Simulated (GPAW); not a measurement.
**Work function of 1T-CrSeTe monolayer at several levels**

Wanted: work functions and dipole of 1T-CrSeTe monolayer, with the cost of each level.

Method: GPAW, PAW setups; layer in a repeated cell with vacuum, relaxation of atoms and in-plane cell, in the first sound run; inputs show where later runs differ, in GPAW 26.7.0.

## 1. The starting structure

The cell holds 3 atoms: 1 Te, 1 Cr and 1 Se. Its edges and angles: a = 3.450 Å, b = 3.450 Å, c = 17.212 Å, α = 90.0°, β = 90.0°, γ = 120.0°. Vacuum lies along c.

## 2. Relaxing the atoms

Forces are removed first; all later runs use this geometry.

run.py

```python
import json
import numpy as np
from ase import Atoms
from ase.filters import FrechetCellFilter
from ase.optimize import BFGS
from gpaw import GPAW, PW

slab = Atoms(
    ['Te', 'Cr', 'Se'],
    positions=[
        [1.72500, 0.99593, 7.00000],
        [0.00000, 0.00000, 8.74937],
        [-0.00000, 1.99186, 10.21168]],
    cell=[[3.45, 0.0, 0.0], [-1.725, 2.98779, 0.0], [0.0, 0.0, 17.2117]],
    pbc=[True, True, True],
    magmoms=[0.0, 3.0, 0.0])

slab.calc = GPAW(mode=PW(600), xc='PBE', kpts={'size': (9, 9, 1), 'gamma': True},
                 occupations={'name': 'fermi-dirac', 'width': 0.05}, nbands='160%',
                 convergence={'density': 1e-05}, maxiter=200,
                 symmetry={'tolerance': 1e-3}, txt='slab.txt')
result = {}
# The in-plane cell is free; stress needs a cell that repeats along all three vectors
path = []
opt = BFGS(FrechetCellFilter(slab, mask=[1, 1, 0, 0, 0, 1]), maxstep=0.2)
opt.attach(lambda: path.append((slab.get_potential_energy(), slab.positions.tolist(), slab.get_forces().tolist())))
result['relaxed'] = bool(opt.run(fmax=0.02, steps=45))
result['path'] = path
result['cell'] = slab.cell.tolist()
print('in-plane lattice', slab.cell.cellpar().round(4)[[0, 1, 5]])
energy = slab.get_potential_energy()
fermi = slab.calc.get_fermi_level()
v = slab.calc.get_electrostatic_potential().mean((0, 1)) - fermi
n = slab.calc.get_pseudo_density().mean((0, 1))
L = slab.cell[2, 2]
z = np.arange(len(v)) * L / len(v)
low, high = slab.positions[:, 2].min(), slab.positions[:, 2].max()
below, above = np.interp([low - 4.8, high + 4.8], z, v)
slopes = [np.interp(x, z, np.gradient(v, z)) for x in (low - 4.8, high + 4.8)]
eps = np.array([[slab.calc.get_eigenvalues(k, s) for k in range(len(slab.calc.get_ibz_k_points()))]
                for s in range(slab.calc.get_number_of_spins())]) - fermi
top, bottom = eps[eps < 0].max(), eps[eps > 0].min()
dipole = slab.get_dipole_moment()[2]
print(f'energy {energy:.4f} eV, Fermi level {fermi:.4f} eV, dipole {dipole:.5f} e A')
print(f'potential 4.8 A off the faces, from the Fermi level: lower {below:.4f} eV, upper {above:.4f} eV')
print(f'slope of the potential there: lower {slopes[0]:.5f}, upper {slopes[1]:.5f} eV/A')
print(f'nearest levels on the mesh: {top:.4f} and {bottom:.4f} eV')
print('magnetic moment', round(slab.get_magnetic_moment(), 3))
result.update(energy=energy, fermi=fermi, dipole=dipole, below=below, above=above, slopes=slopes, edges=[top, bottom],
              z=z.tolist(), v=v.tolist(), n=n.tolist(), positions=slab.positions.tolist(),
              forces=slab.get_forces(apply_constraint=False).tolist(), moments=slab.get_magnetic_moments().tolist())
json.dump(result, open('result.json', 'w'))
```

The run is started by

```bash
$ OMP_NUM_THREADS=1 OPENBLAS_NUM_THREADS=1 python run.py
```

What it wrote:

```text
Step          Energy          fmax
BFGS:    0      -17.029482        1.043708
BFGS:    1      -17.063698        0.813608
BFGS:    2      -17.129755        0.189457
BFGS:    3      -17.131989        0.129108
BFGS:    4      -17.133222        0.099186
BFGS:    5      -17.134521        0.110904
BFGS:    6      -17.135450        0.098393
BFGS:    7      -17.136117        0.114353
BFGS:    8      -17.136793        0.113151
BFGS:    9      -17.137571        0.083963
BFGS:   10      -17.138141        0.046297
BFGS:   11      -17.138297        0.009077
in-plane lattice [  3.5523   3.5523 120.    ]
energy -17.1312 eV, Fermi level -0.9406 eV, dipole -0.03748 e A
potential 4.8 A off the faces, from the Fermi level: lower 5.1287 eV, upper 5.2876 eV
slope of the potential there: lower -0.03620, upper -0.03590 eV/A
nearest levels on the mesh: -0.0564 and 0.0025 eV
magnetic moment 2.487
```

Run time: 3.5 min. Hardware: 1 thread of AMD EPYC 9B45 (Zen 5), shared host; peak memory 0.54 GiB.

Numbers from this step:

* dipole along the normal: -0.03748 e·Å
* levels nearest the Fermi level on the mesh: -0.05645, 0.002471 eV from the Fermi level
* site moments: -0.1163, 2.566, -0.1083 μB
* sum of the site moments: 2.341 μB

Table of electrostatic potential energy of an electron (without an applied field's), less the Fermi level, planar mean by z:

```
z (Å)  electrostatic potential energy of an electron (without an applied field's), less the Fermi level, planar mean (eV)
  0.0                                                                                                                5.21
  0.5                                                                                                                5.19
  1.0                                                                                                                5.17
  1.5                                                                                                                5.15
  2.0                                                                                                                5.13
  2.5                                                                                                                5.12
  3.0                                                                                                                5.10
  3.5                                                                                                                5.08
  4.0                                                                                                                5.05
  4.5                                                                                                                4.98
  5.0                                                                                                                4.77
  5.5                                                                                                                3.93
  6.0                                                                                                               0.712
  6.5                                                                                                               -9.65
  7.0                                                                                                               -20.3
  7.5                                                                                                               -8.87
  8.0                                                                                                               -2.35
  8.5                                                                                                               -7.46
  9.0                                                                                                               -9.86
  9.5                                                                                                               -5.97
 10.0                                                                                                               -15.3
 10.5                                                                                                               -9.47
 11.0                                                                                                                1.49
 11.5                                                                                                                4.53
 12.0                                                                                                                5.20
 12.5                                                                                                                5.33
 13.0                                                                                                                5.35
 13.5                                                                                                                5.34
 14.0                                                                                                                5.32
 14.5                                                                                                                5.30
 15.0                                                                                                                5.29
 15.5                                                                                                                5.27
 16.0                                                                                                                5.25
 16.5                                                                                                                5.23
 17.0                                                                                                                5.21
```

The pseudo valence density, planar mean oscillates, so the rows of the table below give means over windows of 0.97 Å about each position, cut where the curve ends. Its maxima inside the range that stand out by 2 % of the span (Å: e/Å³): 6.50: 0.294, 7.55: 0.339, 8.78: 0.465, 9.66: 0.432, 10.54: 0.340. Its minima: 7.03: 0.107, 8.08: 0.270, 9.31: 0.397, 10.19: 0.199.

Table of pseudo valence density, planar mean by z; means over each step:

```
z (Å)  pseudo valence density, planar mean (e/Å³)
 2.43                                      1.2e-5
 3.40                                      1.7e-4
 4.37                                     0.00270
 5.34                                      0.0392
 6.31                                       0.217
 7.28                                       0.235
 8.25                                       0.319
 9.21                                       0.427
10.19                                       0.307
11.16                                       0.141
12.12                                     0.00984
13.10                                      5.3e-4
14.07                                      3.1e-5
```

Site moment by atom:

```
atom  site moment (μB)
 Te1             -0.12
 Cr2              2.57
 Se3             -0.11
```

The relaxation lowered the energy of the cell by 0.110 eV (energies extrapolated to zero smearing; the optimiser's log prints free energies). The largest force left on a free atom is 0.0091 eV/Å.

## 3. The slab's potential

With the geometry fixed, the planar mean of the potential gives the vacuum level on each side.

This step: GPAW, PAW setups; slab in vacuum (GPAW 26.7.0).

Edit run.py of step 2 so:

```diff
@@ -3,4 +3,2 @@
 from ase import Atoms
-from ase.filters import FrechetCellFilter
-from ase.optimize import BFGS
 from gpaw import GPAW, PW
@@ -10,22 +8,15 @@
     positions=[
-        [1.72500, 0.99593, 7.00000],
-        [0.00000, 0.00000, 8.74937],
-        [-0.00000, 1.99186, 10.21168]],
-    cell=[[3.45, 0.0, 0.0], [-1.725, 2.98779, 0.0], [0.0, 0.0, 17.2117]],
-    pbc=[True, True, True],
+        [1.77613, 1.02545, 7.00000],
+        [-0.00000, 0.00000, 8.84632],
+        [0.00000, 2.05090, 10.19538]],
+    cell=[[3.55226, -0.0, 0.0], [-1.77613, 3.07635, 0.0], [0.0, 0.0, 17.1954]],
+    pbc=[True, True, False],
     magmoms=[0.0, 3.0, 0.0])
 
-slab.calc = GPAW(mode=PW(600), xc='PBE', kpts={'size': (9, 9, 1), 'gamma': True},
+slab.calc = GPAW(mode=PW(400), xc='PBE', kpts={'size': (9, 9, 1), 'gamma': True},
                  occupations={'name': 'fermi-dirac', 'width': 0.05}, nbands='160%',
                  convergence={'density': 1e-05}, maxiter=200,
+                 poissonsolver={'dipolelayer': 'xy'},
                  symmetry={'tolerance': 1e-3}, txt='slab.txt')
 result = {}
-# The in-plane cell is free; stress needs a cell that repeats along all three vectors
-path = []
-opt = BFGS(FrechetCellFilter(slab, mask=[1, 1, 0, 0, 0, 1]), maxstep=0.2)
-opt.attach(lambda: path.append((slab.get_potential_energy(), slab.positions.tolist(), slab.get_forces().tolist())))
-result['relaxed'] = bool(opt.run(fmax=0.02, steps=45))
-result['path'] = path
-result['cell'] = slab.cell.tolist()
-print('in-plane lattice', slab.cell.cellpar().round(4)[[0, 1, 5]])
 energy = slab.get_potential_energy()
```

What it wrote:

```text
energy -17.0767 eV, Fermi level -0.9384 eV, dipole -0.02522 e A
potential 4.8 A off the faces, from the Fermi level: lower 5.0039 eV, upper 5.4203 eV
slope of the potential there: lower -0.00026, upper 0.00009 eV/A
nearest levels on the mesh: -0.0557 and 0.0031 eV
magnetic moment 2.485
```

Wall time 19 s (1 thread); peak memory 0.22 GiB.

This step gave:

* dipole along the normal: -0.02522 e·Å
* levels nearest the Fermi level on the mesh: -0.05574, 0.003150 eV from the Fermi level
* upper work function: 5.420 eV
* lower work function: 5.004 eV
* site moments: -0.1164, 2.563, -0.1084 μB
* sum of the site moments: 2.338 μB

The electrostatic potential energy of an electron (without an applied field's), less the Fermi level, planar mean by z:

```csv
z (Å),"electrostatic potential energy of an electron (without an applied field's), less the Fermi level, planar mean (eV)"
0,5.21
1,5.00
2,5.00
3,5.00
4,4.99
5,4.76
6,1.01
7,-20.3
8,-2.42
9,-10.1
10,-14.7
11,1.16
12,5.21
13,5.41
14,5.42
15,5.42
16,5.42
17,5.33
```

The pseudo valence density, planar mean oscillates, so the rows of the table below give means over windows of 1 Å about each position, cut where the curve ends. Its maxima inside the range that stand out by 2 % of the span (Å: e/Å³): 6.4: 0.295, 7.5: 0.338, 8.8: 0.466, 9.7: 0.431, 10.5: 0.336. Its minima: 7.1: 0.122, 8.2: 0.271, 9.2: 0.402, 10.3: 0.230.

The pseudo valence density, planar mean by z; means over each step:

z (Å), pseudo valence density, planar mean (e/Å³) and a bar:
```
        2      0.000 
        3      0.000 
        4      0.001 
        5      0.016 #
        6      0.160 ###########
        7      0.210 ###############
        8      0.302 ######################
        9      0.420 ##############################
       10      0.331 ########################
       11      0.191 ##############
       12      0.016 #
       13      0.001 
       14      0.000
```

The potential is flat to 2.6e-4 eV/Å where it is read, so the vacuum is wide enough.

## 4. Self-consistent run: xc = "LDA"

The same geometry under LDA, to see how far the functional moves the levels against the vacuum.

Edit run.py of step 3 so:

```diff
@@ -15,3 +15,3 @@
 
-slab.calc = GPAW(mode=PW(400), xc='PBE', kpts={'size': (9, 9, 1), 'gamma': True},
+slab.calc = GPAW(mode=PW(400), xc='LDA', kpts={'size': (9, 9, 1), 'gamma': True},
                  occupations={'name': 'fermi-dirac', 'width': 0.05}, nbands='160%',
```

What it wrote:

```text
energy -18.9687 eV, Fermi level -1.1516 eV, dipole -0.02004 e A
potential 4.8 A off the faces, from the Fermi level: lower 5.2314 eV, upper 5.5620 eV
slope of the potential there: lower -0.00021, upper 0.00007 eV/A
nearest levels on the mesh: -0.0129 and 0.0013 eV
magnetic moment 2.366
```

Run time: 20 s. Hardware: 1 thread; peak memory 0.22 GiB.

Numbers from this step:

| Quantity | Value |
| --- | --- |
| dipole along the normal | -0.02004 e·Å |
| levels nearest the Fermi level on the mesh | -0.01292, 0.001298 eV from the Fermi level |
| upper work function | 5.562 eV |
| lower work function | 5.231 eV |
| site moments | -0.1184, 2.435, -0.09437 μB |
| sum of the site moments | 2.223 μB |

Table of electrostatic potential energy of an electron (without an applied field's), less the Fermi level, planar mean by z:

```
z (Å)  electrostatic potential energy of an electron (without an applied field's), less the Fermi level, planar mean (eV)
    0                                                                                                                5.40
    1                                                                                                                5.23
    2                                                                                                                5.23
    3                                                                                                                5.23
    4                                                                                                                5.22
    5                                                                                                                4.99
    6                                                                                                                1.25
    7                                                                                                               -20.0
    8                                                                                                               -2.07
    9                                                                                                               -9.85
   10                                                                                                               -14.5
   11                                                                                                                1.33
   12                                                                                                                5.36
   13                                                                                                                5.55
   14                                                                                                                5.56
   15                                                                                                                5.56
   16                                                                                                                5.56
   17                                                                                                                5.49
```

Table of pseudo valence density, planar mean by z:

z (Å), pseudo valence density, planar mean (e/Å³) and a bar from the least value:
```
     0.00      0.000 
     0.43      0.000 
     0.86      0.000 
     1.29      0.000 
     1.93      0.000 
     2.36      0.000 
     2.79      0.000 
     3.22      0.000 
     3.65      0.000 
     4.08      0.001 
     4.51      0.003 
     4.94      0.009 #
     5.59      0.054 ###
     6.02      0.156 ##########
     6.45      0.296 ###################
     6.88      0.124 ########
     7.31      0.260 #################
     7.74      0.318 #####################
     8.17      0.272 ##################
     8.81      0.464 ##############################
     9.24      0.402 ##########################
     9.67      0.433 ############################
    10.10      0.237 ###############
    10.53      0.337 ######################
    10.96      0.201 #############
    11.39      0.065 ####
    12.04      0.009 #
    12.47      0.003 
    12.90      0.001 
    13.33      0.000 
    13.76      0.000 
    14.19      0.000 
    14.62      0.000 
    15.05      0.000 
    15.69      0.000 
    16.12      0.000 
    16.55      0.000 
    16.98      0.000
```

Site moment by atom:

| atom | site moment (μB) |
| --- | --- |
| Te1 | -0.12 |
| Cr2 | 2.44 |
| Se3 | -0.09 |

Force by atom:

```csv
atom,x (eV/Å),y (eV/Å),z (eV/Å),size
Te1,0.000,0.000,0.696,0.696
Cr2,0.000,0.000,0.111,0.111
Se3,0.000,0.000,-0.808,0.808
```

The upper face's work function is 5.562 eV, against 5.420 eV in the first plane-wave PBE run at this geometry.

## 5. Self-consistent run: xc = "RPBE"

The same geometry under RPBE, to see how far the functional moves the levels against the vacuum.

Edit run.py of step 4 so:

```diff
@@ -15,3 +15,3 @@
 
-slab.calc = GPAW(mode=PW(400), xc='LDA', kpts={'size': (9, 9, 1), 'gamma': True},
+slab.calc = GPAW(mode=PW(400), xc='RPBE', kpts={'size': (9, 9, 1), 'gamma': True},
                  occupations={'name': 'fermi-dirac', 'width': 0.05}, nbands='160%',
```

What it wrote:

```text
energy -16.0348 eV, Fermi level -0.8552 eV, dipole -0.02691 e A
potential 4.8 A off the faces, from the Fermi level: lower 4.9109 eV, upper 5.3553 eV
slope of the potential there: lower -0.00029, upper 0.00010 eV/A
nearest levels on the mesh: -0.0131 and 0.0763 eV
magnetic moment 2.518
```

The job ended after 18 s (1 thread; peak memory 0.22 GiB).

This step gave:

```
dipole along the normal                    : -0.02691 e·Å
levels nearest the Fermi level on the mesh : -0.01310, 0.07629 eV from the Fermi level
upper work function                        : 5.355 eV
lower work function                        : 4.911 eV
site moments                               : -0.1205, 2.613, -0.1180 μB
sum of the site moments                    : 2.374 μB
```

Table of electrostatic potential energy of an electron (without an applied field's), less the Fermi level, planar mean by z:

| z (Å) | electrostatic potential energy of an electron (without an applied field's), less the Fermi level, planar mean (eV) |
| --- | --- |
| 0 | 5.13 |
| 1 | 4.91 |
| 2 | 4.91 |
| 3 | 4.91 |
| 4 | 4.89 |
| 5 | 4.66 |
| 6 | 0.920 |
| 7 | -20.4 |
| 8 | -2.53 |
| 9 | -10.2 |
| 10 | -14.8 |
| 11 | 1.09 |
| 12 | 5.14 |
| 13 | 5.34 |
| 14 | 5.35 |
| 15 | 5.36 |
| 16 | 5.36 |
| 17 | 5.26 |

The upper face's work function is 5.355 eV, against 5.420 eV in the first plane-wave PBE run at this geometry.

(Part 1 of 2 ends here.)

[Logs are printed without paths, hosts, clocks, repeated set-up lines and the standing remarks that a program may print on its own settings, such as how far it seeks lower states.]

[Hosts, paths, dates, database ids (printed as entryN), source tags and the programs' standing remarks are cut or masked in the printed files.]
